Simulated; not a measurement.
Consider Mo(110).

The structure is that after relaxation.

The cell holds 4 atoms: 4 Mo. Cell: a = 2.728 Å, b = 2.728 Å, c = 24.682 Å, α = 90.0°, β = 90.0°, γ = 70.5°. Vacuum lies along c.

```
Mo
1.0
     2.22739   -1.57500    0.00000
     2.22739    1.57500    0.00000
     0.00000    0.00000   24.68216
Mo
4
Direct
  0.00000 0.00000 0.36464
  0.50000 0.50000 0.45488
  0.00000 0.00000 0.54602
  0.50000 0.50000 0.63297
```

Method: plane-wave DFT, PBE, built-in PAW. Run with cutoff 420 eV, 12×12×1 k-mesh, smearing width 0.1 eV, metal Mo, face 110, adsorbate Na, site hollow, 4 layers, coverage 0. Values taken over the cell's volume include its vacuum.

Running mean over 2.227 Å of the planar mean; the ramp of the sawtooth is left out.

Q: What does the calculation give for the electron's electrostatic potential energy less the Fermi level against z?

In the vacuum the potential turns flat, and its height over the Fermi level, 4.70 eV, is the work function of the face beside that plateau.

Electron's electrostatic potential energy less the Fermi level against z:

| z (Å) | electron's electrostatic potential energy less the Fermi level (eV) |
| --- | --- |
| 4 | 4.69 |
| 5 | 4.68 |
| 6 | 4.55 |
| 7 | 3.21 |
| 8 | -5.98 |
| 9 | -12.4 |
| 10 | -12.7 |
| 11 | -12.9 |
| 12 | -12.7 |
| 13 | -12.8 |
| 14 | -13.4 |
| 15 | -13.3 |
| 16 | -11.5 |
| 17 | -1.49 |
| 18 | 3.99 |
| 19 | 4.54 |
| 20 | 4.59 |
| 21 | 4.60 |

Wall times in the study that this comes from, which may hold more runs than are used here (PBE, cutoff 420 eV), all on 4 threads of Arm Neoverse V2, shared host:

| run | formula | atoms | k-mesh | wall time |
| --- | --- | --- | --- | --- |
| relaxation of atoms | Mo | 4 | 12×12×1 | 22 s |
| relaxation of atoms and DOS | NaMo16 | 17 | 6×6×1 | 5.3 min |

[Logs are printed without paths, hosts, clocks, repeated set-up lines and the standing remarks that a program may print on its own settings, such as how far it seeks lower states.]

[Hosts, paths, dates, database ids (printed as entryN), source tags and the programs' standing remarks are cut or masked in the printed files.]

[Maps of the electrostatic potential energy from the program leave out the sawtooth potential of an applied field or a dipole correction, so their vacuum need not be flat; planar profiles and work functions include it.]
